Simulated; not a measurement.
Entries from a set of simulations; values are calculated unless marked as measured.

```
Simulated STM of 1 layer of LiF on Au(100)
1.0
     2.84964    0.00000    0.00000
     0.00000    2.84964    0.00000
     0.00000    0.00000   25.72000
Au F Li
4 1 1
Direct
  0.50000 0.50000 0.33048
  0.00000 0.00000 0.40980
  0.50000 0.50000 0.49242
  0.00000 0.00000 0.57459
  0.00000 0.00000 0.68593
  0.50000 0.50000 0.68273
# method: plane-wave DFT, PBE-D3(BJ), built-in PAW; Tersoff-Hamann images (and 1 further level or step)
# program: unnamed code
# settings of one run: cutoff 600 eV, 22×22×1 k-mesh, Fermi-Dirac occupations, smearing width 0.05 eV, surface 1 layer of LiF on Au(100), biases (-0.05, -0.4, -1.2, 0.05, 0.4, 1.2) V, heights (3, 4.5) Å
# cost: 4 runs, 2.5 min in all on 2 threads of Intel Xeon Platinum 8488C (Sapphire Rapids), shared host (the runs of this entry)
# notes: The program’s warnings: xc potential rough in thin density. Windows of 0.1 eV or less hold few states of the mesh, so their images are sensitive to sampling. The metal is strained in the plane to fit the layer, and one registry was run. Spin-orbit coupling is left out, which matters for the bands of elements this heavy.
# work function: 4.50 eV
# filled states, sample bias -0.05 V, setpoint the mean density at 3 Å: corrugation 0.091 Å, highest over F
# filled states, sample bias -0.05 V, setpoint the mean density at 4.5 Å: corrugation 0.016 Å, highest over F
# filled states, sample bias -0.4 V, setpoint the mean density at 3 Å: corrugation 0.14 Å, highest over F
# filled states, sample bias -0.4 V, setpoint the mean density at 4.5 Å: corrugation 0.028 Å, highest over F
# filled states, sample bias -1.2 V, setpoint the mean density at 3 Å: corrugation 0.19 Å, highest over F
# filled states, sample bias -1.2 V, setpoint the mean density at 4.5 Å: corrugation 0.041 Å, highest over F
# empty states, sample bias +0.05 V, setpoint the mean density at 3 Å: corrugation 0.29 Å, highest over F
# empty states, sample bias +0.05 V, setpoint the mean density at 4.5 Å: corrugation 0.30 Å, highest over F
# empty states, sample bias +0.4 V, setpoint the mean density at 3 Å: corrugation 0.18 Å, highest over F
# empty states, sample bias +0.4 V, setpoint the mean density at 4.5 Å: corrugation 0.038 Å, highest over F
# empty states, sample bias +1.2 V, setpoint the mean density at 3 Å: corrugation 0.17 Å, highest over F
# empty states, sample bias +1.2 V, setpoint the mean density at 4.5 Å: corrugation 0.035 Å, highest over F
```

[Logs are printed without paths, hosts, clocks, repeated set-up lines and the standing remarks that a program may print on its own settings, such as how far it seeks lower states.]

[Hosts, paths, dates, database ids (printed as entryN), source tags and the programs' standing remarks are cut or masked in the printed files.]
